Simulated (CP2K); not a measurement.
# Inner-shell spectrum of propionitrile, part 2 of 2

Wanted: line positions and strengths at the C K and N K edges of propionitrile.

CP2K 2026.2; core excitations of propionitrile by linear-response TDDFT with core-valence separation.

So far. Step 2 (Geometry): The optimisation converged. Bond lengths (Å): C1–C2 1.538, C2–C3 1.462, C3–N4 1.165, C–H 1.097 to 1.100.

**4. GW2X correction, C K edge**

Level of this step: core excitations by linear-response TDDFT with core-valence separation, all-electron GAPW, PBEh(45%), GW2X correction of the core level (CP2K).

Changed: GW2X switched on. The orbitals of the earlier run with this functional and basis are copied in, so most of the SCF is skipped.

run.inp reads:

```
&GLOBAL
  PROJECT mol
  RUN_TYPE ENERGY
  PRINT_LEVEL LOW
  PREFERRED_DIAG_LIBRARY SCALAPACK
&END GLOBAL
&FORCE_EVAL
  &DFT
    BASIS_SET_FILE_NAME EMSL_BASIS_SETS
    POTENTIAL_FILE_NAME POTENTIAL
    AUTO_BASIS RI_XAS MEDIUM
    CHARGE 0
    &MGRID
      CUTOFF 300
      REL_CUTOFF 50
      NGRIDS 5
    &END MGRID
    &QS
      METHOD GAPW
    &END QS
    &POISSON
      PERIODIC NONE
      PSOLVER WAVELET
    &END POISSON
    &SCF
      SCF_GUESS RESTART
      EPS_SCF 1.0E-07
      MAX_SCF 60
    &END SCF
    &XC
      &XC_FUNCTIONAL
        &HYB_GGA_XC_PBEH
          _BETA 0.45
        &END HYB_GGA_XC_PBEH
      &END XC_FUNCTIONAL
      &HF
        FRACTION 0.45
        &MEMORY
          MAX_MEMORY 3600
        &END MEMORY
      &END HF
    &END XC
    &XAS_TDP
      &DONOR_STATES
        DEFINE_EXCITED BY_INDEX
        ATOM_LIST 1 2 3
        STATE_TYPES 1s 1s 1s
        N_SEARCH 4
        LOCALIZE
      &END DONOR_STATES
      TAMM_DANCOFF T
      N_EXCITED 30
      GRID C 150 200
      &KERNEL
        RI_REGION 3
        &XC_FUNCTIONAL
          &HYB_GGA_XC_PBEH
            _BETA 0.45
          &END HYB_GGA_XC_PBEH
        &END XC_FUNCTIONAL
        &EXACT_EXCHANGE
          FRACTION 0.45
        &END EXACT_EXCHANGE
      &END KERNEL
      &GW2X
      &END GW2X
    &END XAS_TDP
    &LOCALIZE
    &END LOCALIZE
  &END DFT
  &SUBSYS
    &CELL
      ABC 13 13 13
      PERIODIC NONE
    &END CELL
    &TOPOLOGY
      &CENTER_COORDINATES
      &END CENTER_COORDINATES
    &END TOPOLOGY
    &COORD
      C    -0.979394    0.320546    0.006707
      C     0.332011   -0.395639   -0.357543
      C     1.437581   -0.037636    0.529202
      N     2.308737    0.261803    1.241693
      H    -1.774309    0.017928   -0.686233
      H    -1.294602    0.066652    1.025936
      H    -0.862192    1.409089   -0.053882
      H     0.200056   -1.487454   -0.317411
      H     0.632113   -0.155289   -1.388469
    &END COORD
    &KIND C
      BASIS_SET aug-cc-pVDZ
      POTENTIAL ALL
    &END KIND
    &KIND N
      BASIS_SET aug-cc-pVDZ
      POTENTIAL ALL
    &END KIND
    &KIND H
      BASIS_SET aug-cc-pVDZ
      POTENTIAL ALL
    &END KIND
  &END SUBSYS
&END FORCE_EVAL
```

On the command line:

```bash
$ OMP_NUM_THREADS=2 cp2k.psmp -i run.inp -o run.out
```

Numbers of over 12 decimals in the logs are rounded to 6 here.

What it wrote:

```text
 [... SCF ...]
 Total energy:                                              -171.891877
 [...]
  # Start of calculations for donor state of type 1s for atom   2 of kind C
    The following localized MO(s) have been associated with the donor state(s)
    based on the overlap with the components of a minimal STO basis:
                                             Spin   MO index     overlap(sum)
                                                1          2          0.99107
    The next best overlap for spin 1 is 0.00000 for MO with index    1
    Mulliken population analysis retricted to the associated MO(s) yields:
                                                  Spin  MO index     charge
                                                     1         2      0.991
    - GW2X correction for donor MO with spin  1 and MO index    2:
                             iteration                convergence (eV)
                                     1                       11.470612
                                     2                        1.343611
                                     3                        0.008983
      Final GW2X shift for this donor MO (eV):   6.262433
    Calculations done:
    First singlet XAS excitation energy (eV):                291.012502
    Ionization potentials for XPS (GW2X):                    293.720958
  # Start of calculations for donor state of type 1s for atom   3 of kind C
    The following localized MO(s) have been associated with the donor state(s)
    based on the overlap with the components of a minimal STO basis:
                                             Spin   MO index     overlap(sum)
                                                1          3          0.99570
    The next best overlap for spin 1 is 0.00000 for MO with index    1
    Mulliken population analysis retricted to the associated MO(s) yields:
                                                  Spin  MO index     charge
                                                     1         3      0.996
    - GW2X correction for donor MO with spin  1 and MO index    3:
                             iteration                convergence (eV)
                                     1                       10.982773
[...]
Final GW2X shift for this donor MO (eV):   6.693167
    Calculations done:
    First singlet XAS excitation energy (eV):                289.243283
    Ionization potentials for XPS (GW2X):                    293.835486
  # Computing the RI 3-center Exchange integrals for batch    2(/   2) of 1 atoms of kind: C
  # Start of calculations for donor state of type 1s for atom   1 of kind C
    The following localized MO(s) have been associated with the donor state(s)
    based on the overlap with the components of a minimal STO basis:
                                             Spin   MO index     overlap(sum)
                                                1          4          0.99091
    The next best overlap for spin 1 is 0.00000 for MO with index    1
    Mulliken population analysis retricted to the associated MO(s) yields:
                                                  Spin  MO index     charge
                                                     1         4      0.991
    - GW2X correction for donor MO with spin  1 and MO index    4:
                             iteration                convergence (eV)
[...]
2                        1.358090
                                     3                        0.009427
      Final GW2X shift for this donor MO (eV):   6.399439
    Calculations done:
    First singlet XAS excitation energy (eV):                290.374603
    Ionization potentials for XPS (GW2X):                    292.863790
  !===========================================================================!
  !     End of TDDFPT driven X-rays absorption spectroscopy calculations      !
  !===========================================================================!
 ENERGY| Total FORCE_EVAL ( QS ) energy [hartree]           -170.971993
```

It took 23 s on 2 threads of Arm Neoverse V1, shared host; peak memory 1.4 GiB; 39 s of CPU time.

The closing ENERGY line (-170.972 Ha) differs from the SCF total energy (-171.892 Ha); it is printed after the GW2X step and isn't used here.

Against PBEh(45%) in aug-cc-pVDZ, the leading lines move by +6.40 eV (C1, to 291.19), +6.26 eV (C2, to 291.01) and +6.69 eV (C3, to 289.24).

```csv
atom,GW2X shift (eV),core ionisation energy (eV),leading line (eV),term value (eV)
C1,6.40,292.86,291.19,1.67
C2,6.26,293.72,291.01,2.71
C3,6.69,293.84,289.24,4.60
```

**5. N K edge, PBEh(45%), aug-cc-pVDZ**

One atom of each bonding pattern is excited: N4 (bonded to C).

run.inp: that of step 4 with these lines changed.

```diff
@@ -45,4 +45,4 @@
         DEFINE_EXCITED BY_INDEX
-        ATOM_LIST 1 2 3
-        STATE_TYPES 1s 1s 1s
+        ATOM_LIST 4
+        STATE_TYPES 1s
         N_SEARCH 4
@@ -52,3 +52,3 @@
       N_EXCITED 30
-      GRID C 150 200
+      GRID N 150 200
       &KERNEL
@@ -64,4 +64,2 @@
       &END KERNEL
-      &GW2X
-      &END GW2X
     &END XAS_TDP
```

What it wrote:

```text
 [... SCF ...]
 Total energy:                                              -171.891877
 [...]
  # Start of calculations for donor state of type 1s for atom   4 of kind N
    The following localized MO(s) have been associated with the donor state(s)
    based on the overlap with the components of a minimal STO basis:
                                             Spin   MO index     overlap(sum)
                                                1          1          0.99343
    The next best overlap for spin 1 is 0.00000 for MO with index    1
    Mulliken population analysis retricted to the associated MO(s) yields:
                                                  Spin  MO index     charge
                                                     1         1      0.993
    Calculations done:
    First singlet XAS excitation energy (eV):                395.725991
  !===========================================================================!
  !     End of TDDFPT driven X-rays absorption spectroscopy calculations      !
  !===========================================================================!
 ENERGY| Total FORCE_EVAL ( QS ) energy [hartree]           -171.891877
```

Run time: 14 s. Hardware: 2 threads; peak memory 1.4 GiB.

137 basis functions. The leading line of an atom is its first one with 35 % of the strongest within 2.5 eV of its lowest line over the strength cut. The first lines with a strength over 0.0015, states within 0.01 eV together:

```csv
atom,energy (eV),states,"strength, one atom"
N4 (bonded to C),395.73,1,0.0543
,395.81,1,0.0542
,400.72,1,0.0024
,401.50,1,0.0057
,402.14,1,0.0023
,402.92,1,0.0018
,403.08,1,0.0027
```

On this uncorrected scale the thresholds (GW2X ionisation energy less its shift, from the run below) lie at N4 400.6 eV; lines above them are discretised continuum.

Broadened with Gaussians of full width 0.5 eV, alike atoms added (oscillator strength per eV; rows of zeros left out):

```csv
E (eV),sum
395.25,0.012
395.50,0.094
395.75,0.198
396.00,0.112
396.25,0.017
396.50,0.001
398.75,0.001
399.00,0.001
399.50,0.001
399.75,0.002
400.00,0.002
400.25,0.001
400.50,0.003
400.75,0.006
401.00,0.006
401.25,0.009
401.50,0.012
401.75,0.006
402.00,0.004
402.25,0.005
402.50,0.004
402.75,0.005
403.00,0.008
403.25,0.006
403.50,0.006
403.75,0.014
404.00,0.018
404.25,0.014
404.50,0.010
404.75,0.008
405.00,0.004
405.25,0.001
405.50,0.003
405.75,0.006
406.00,0.005
406.25,0.004
406.50,0.004
406.75,0.006
```

**6. GW2X correction, N K edge**

Changed: GW2X switched on. The orbitals of the earlier run with this functional and basis are copied in, so most of the SCF is skipped.

run.inp: that of step 5 with these lines changed.

```diff
@@ -64,2 +64,4 @@
       &END KERNEL
+      &GW2X
+      &END GW2X
     &END XAS_TDP
```

What it wrote:

```text
 [... SCF ...]
 Total energy:                                              -171.891877
 [...]
  # Start of calculations for donor state of type 1s for atom   4 of kind N
    The following localized MO(s) have been associated with the donor state(s)
    based on the overlap with the components of a minimal STO basis:
                                             Spin   MO index     overlap(sum)
                                                1          1          0.99343
[...]
4                        0.000047
      Final GW2X shift for this donor MO (eV):   5.533336
    Calculations done:
    First singlet XAS excitation energy (eV):                401.259327
    Ionization potentials for XPS (GW2X):                    406.085070
  !===========================================================================!
  !     End of TDDFPT driven X-rays absorption spectroscopy calculations      !
  !===========================================================================!
 ENERGY| Total FORCE_EVAL ( QS ) energy [hartree]           -170.971993
```

Run time: 15 s. Hardware: 2 threads; peak memory 1.4 GiB; 24 s of CPU time.

The closing ENERGY line (-170.972 Ha) differs from the SCF total energy (-171.892 Ha); it is printed after the GW2X step and isn't used here.

Against PBEh(45%) in aug-cc-pVDZ, the leading line moves by +5.53 eV, to 401.26 eV.

```csv
atom,GW2X shift (eV),core ionisation energy (eV),leading line (eV),term value (eV)
N4,5.53,406.09,401.26,4.83
```

**7. Another functional, N K edge**

Changed: functional from PBEh(45%) to PBE0.

run.inp: that of step 5 with these lines changed.

```diff
@@ -25,3 +25,3 @@
     &SCF
-      SCF_GUESS RESTART
+      SCF_GUESS ATOMIC
       EPS_SCF 1.0E-07
@@ -32,3 +32,2 @@
         &HYB_GGA_XC_PBEH
-          _BETA 0.45
         &END HYB_GGA_XC_PBEH
@@ -36,3 +35,3 @@
       &HF
-        FRACTION 0.45
+        FRACTION 0.25
         &MEMORY
@@ -57,3 +56,2 @@
           &HYB_GGA_XC_PBEH
-            _BETA 0.45
           &END HYB_GGA_XC_PBEH
@@ -61,3 +59,3 @@
         &EXACT_EXCHANGE
-          FRACTION 0.45
+          FRACTION 0.25
         &END EXACT_EXCHANGE
```

What it wrote:

```text
 [... SCF ...]
 Total energy:                                              -171.875585
 [...]
  # Start of calculations for donor state of type 1s for atom   4 of kind N
    The following localized MO(s) have been associated with the donor state(s)
    based on the overlap with the components of a minimal STO basis:
                                             Spin   MO index     overlap(sum)
                                                1          1          0.99200
    The next best overlap for spin 1 is 0.00000 for MO with index    1
    Mulliken population analysis retricted to the associated MO(s) yields:
                                                  Spin  MO index     charge
                                                     1         1      0.992
    Calculations done:
    First singlet XAS excitation energy (eV):                389.262296
  !===========================================================================!
  !     End of TDDFPT driven X-rays absorption spectroscopy calculations      !
  !===========================================================================!
 ENERGY| Total FORCE_EVAL ( QS ) energy [hartree]           -171.875585
```

Elapsed: 50 s, on 2 threads; peak memory 1.4 GiB; 83 s of CPU time.

Against PBEh(45%) in aug-cc-pVDZ, the leading line moves by -6.47 eV, to 389.26 eV; the strength of N4's goes from 0.0543 to 0.0429.

**8. Another basis, C K edge**

Changed: basis from aug-cc-pVDZ to pc-2.

run.inp reads:

```
&GLOBAL
  PROJECT mol
  RUN_TYPE ENERGY
  PRINT_LEVEL LOW
  PREFERRED_DIAG_LIBRARY SCALAPACK
&END GLOBAL
&FORCE_EVAL
  &DFT
    BASIS_SET_FILE_NAME EMSL_BASIS_SETS
    POTENTIAL_FILE_NAME POTENTIAL
    AUTO_BASIS RI_XAS MEDIUM
    CHARGE 0
    &MGRID
      CUTOFF 300
      REL_CUTOFF 50
      NGRIDS 5
    &END MGRID
    &QS
      METHOD GAPW
    &END QS
    &POISSON
      PERIODIC NONE
      PSOLVER WAVELET
    &END POISSON
    &SCF
      SCF_GUESS ATOMIC
      EPS_SCF 1.0E-07
      MAX_SCF 60
    &END SCF
    &XC
      &XC_FUNCTIONAL
        &HYB_GGA_XC_PBEH
          _BETA 0.45
        &END HYB_GGA_XC_PBEH
      &END XC_FUNCTIONAL
      &HF
        FRACTION 0.45
        &MEMORY
          MAX_MEMORY 3600
        &END MEMORY
      &END HF
    &END XC
    &XAS_TDP
      &DONOR_STATES
        DEFINE_EXCITED BY_INDEX
        ATOM_LIST 1 2 3
        STATE_TYPES 1s 1s 1s
        N_SEARCH 4
        LOCALIZE
      &END DONOR_STATES
      TAMM_DANCOFF T
      N_EXCITED 30
      GRID C 150 200
      &KERNEL
        RI_REGION 3
        &XC_FUNCTIONAL
          &HYB_GGA_XC_PBEH
            _BETA 0.45
          &END HYB_GGA_XC_PBEH
        &END XC_FUNCTIONAL
        &EXACT_EXCHANGE
          FRACTION 0.45
        &END EXACT_EXCHANGE
      &END KERNEL
    &END XAS_TDP
    &LOCALIZE
    &END LOCALIZE
  &END DFT
  &SUBSYS
    &CELL
      ABC 13 13 13
      PERIODIC NONE
    &END CELL
    &TOPOLOGY
      &CENTER_COORDINATES
      &END CENTER_COORDINATES
    &END TOPOLOGY
    &COORD
      C    -0.979394    0.320546    0.006707
      C     0.332011   -0.395639   -0.357543
      C     1.437581   -0.037636    0.529202
      N     2.308737    0.261803    1.241693
      H    -1.774309    0.017928   -0.686233
      H    -1.294602    0.066652    1.025936
      H    -0.862192    1.409089   -0.053882
      H     0.200056   -1.487454   -0.317411
      H     0.632113   -0.155289   -1.388469
    &END COORD
    &KIND C
      BASIS_SET pc-2
      POTENTIAL ALL
    &END KIND
    &KIND N
      BASIS_SET pc-2
      POTENTIAL ALL
    &END KIND
    &KIND H
      BASIS_SET pc-2
      POTENTIAL ALL
    &END KIND
  &END SUBSYS
&END FORCE_EVAL
```

What it wrote:

```text
 [... SCF ...]
 Total energy:                                              -171.934744
 [...]
  # Start of calculations for donor state of type 1s for atom   2 of kind C
    The following localized MO(s) have been associated with the donor state(s)
    based on the overlap with the components of a minimal STO basis:
                                             Spin   MO index     overlap(sum)
                                                1          2          0.99826
[...]
Mulliken population analysis retricted to the associated MO(s) yields:
                                                  Spin  MO index     charge
                                                     1         4      0.999
    Calculations done:
    First singlet XAS excitation energy (eV):                283.942062
  !===========================================================================!
  !     End of TDDFPT driven X-rays absorption spectroscopy calculations      !
  !===========================================================================!
 ENERGY| Total FORCE_EVAL ( QS ) energy [hartree]           -171.934744
```

Run time: 73 s. Hardware: 2 threads; peak memory 1.9 GiB; 2.1 min of CPU time.

Against PBEh(45%) in aug-cc-pVDZ, the leading lines move by -0.16 eV (C1, to 284.63) and -0.36 eV (C3, to 282.19); the strength of C1's goes from 0.0238 to 0.0286. For C2 the rule picks another line of the list in the two runs, so no shift is given. The next line of C1 over the strength cut lies 0.28 eV higher, against 0.14.

```csv
atom,energy (eV),states,"strength, one atom"
C1 (bonded to C and 3 H),283.94,1,0.0038
,284.63,1,0.0286
,284.91,1,0.0327
,284.93,1,0.0274
C2 (bonded to 2 C and 2 H),284.61,1,0.0096
,284.88,1,0.0153
,286.21,1,0.0191
,286.44,1,0.0310
C3 (bonded to C and N),282.19,1,0.0581
,282.22,1,0.0590
,286.63,1,0.0031
,287.08,1,0.0041
```

**9. Another basis, N K edge**

Changed: basis from aug-cc-pVDZ to 6-31G*.

run.inp: that of step 5 with these lines changed.

```diff
@@ -25,3 +25,3 @@
     &SCF
-      SCF_GUESS RESTART
+      SCF_GUESS ATOMIC
       EPS_SCF 1.0E-07
@@ -89,3 +89,3 @@
     &KIND C
-      BASIS_SET aug-cc-pVDZ
+      BASIS_SET 6-31G*
       POTENTIAL ALL
@@ -93,3 +93,3 @@
     &KIND N
-      BASIS_SET aug-cc-pVDZ
+      BASIS_SET 6-31G*
       POTENTIAL ALL
@@ -97,3 +97,3 @@
     &KIND H
-      BASIS_SET aug-cc-pVDZ
+      BASIS_SET 6-31G*
       POTENTIAL ALL
```

What it wrote:

```text
 [... SCF ...]
 Total energy:                                              -171.868131
 [...]
  # Start of calculations for donor state of type 1s for atom   4 of kind N
    The following localized MO(s) have been associated with the donor state(s)
    based on the overlap with the components of a minimal STO basis:
                                             Spin   MO index     overlap(sum)
                                                1          1          0.99602
    The next best overlap for spin 1 is 0.00000 for MO with index    1
    Mulliken population analysis retricted to the associated MO(s) yields:
                                                  Spin  MO index     charge
                                                     1         1      0.996
    Calculations done:
    First singlet XAS excitation energy (eV):                395.790721
  !===========================================================================!
  !     End of TDDFPT driven X-rays absorption spectroscopy calculations      !
  !===========================================================================!
 ENERGY| Total FORCE_EVAL ( QS ) energy [hartree]           -171.868131
```

Elapsed: 36 s, on 2 threads; peak memory 1.1 GiB; 54 s of CPU time.

Against PBEh(45%) in aug-cc-pVDZ, the leading line moves by +0.06 eV, to 395.79 eV.

```csv
atom,energy (eV),states,"strength, one atom"
N4 (bonded to C),395.79,1,0.0536
,395.88,1,0.0535
,401.20,1,0.0080
,403.14,1,0.0061
```

**10. The C K edge level by level**

```csv
level,exact exchange (%),C1 (eV),C2 (eV),C3 (eV)
PBEh(45%),45,284.79*,284.75,282.55
PBEh(45%) + GW2X,45,291.19*,291.01,289.24
```

Leading lines; a star marks one with a weaker line over the strength cut below it.

**11. The N K edge level by level**

```csv
level,exact exchange (%),N4 (eV)
PBE0,25,389.26
PBEh(45%),45,395.73
PBEh(45%) + GW2X,45,401.26
```

Leading lines.

**12. Outcome**

| Quantity | Value |
| --- | --- |
| C 1s ionisation energy, PBEh(45%) + GW2X | C1 292.86, C2 293.72 and C3 293.84 eV |
| N 1s ionisation energy, PBEh(45%) + GW2X | N4 406.09 eV |
| C K edge, leading lines, PBEh(45%) + GW2X | C1 291.19 eV, C2 291.01 eV and C3 289.24 eV |
| N K edge, leading lines, PBEh(45%) + GW2X | N4 401.26 eV |

What this shows: At PBEh(45%) + GW2X the leading lines run from C3 (bonded to C and N) to C1 (bonded to C and 3 H) over 1.95 eV. At the N K edge the leading line of N4 moves from 389.3 eV (PBE0) to 395.7 eV (PBEh(45%)); with GW2X it lies at 401.3 eV (PBEh(45%)). Not shown: BHandHLYP at the C K edge, which gave a spurious low root or one that runs against the share of exact exchange. Lines are vertical, at one geometry, with no vibrational structure. GW2X ionisation energies and lines can be off by 1 to 2 eV either way, and a good line position may hide errors that cancel. These values hold no scalar relativity, about 0.1 eV for C 1s. Rydberg lines, and the discretised continuum above threshold, depend on the basis and the box.

[Banner, clock and machine lines of the logs are left out without a mark of their own.]

[Logs are printed without paths, hosts, clocks, repeated set-up lines and the standing remarks that a program may print on its own settings, such as how far it seeks lower states.]

[Hosts, paths, dates, database ids (printed as entryN), source tags and the programs' standing remarks are cut or masked in the printed files.]
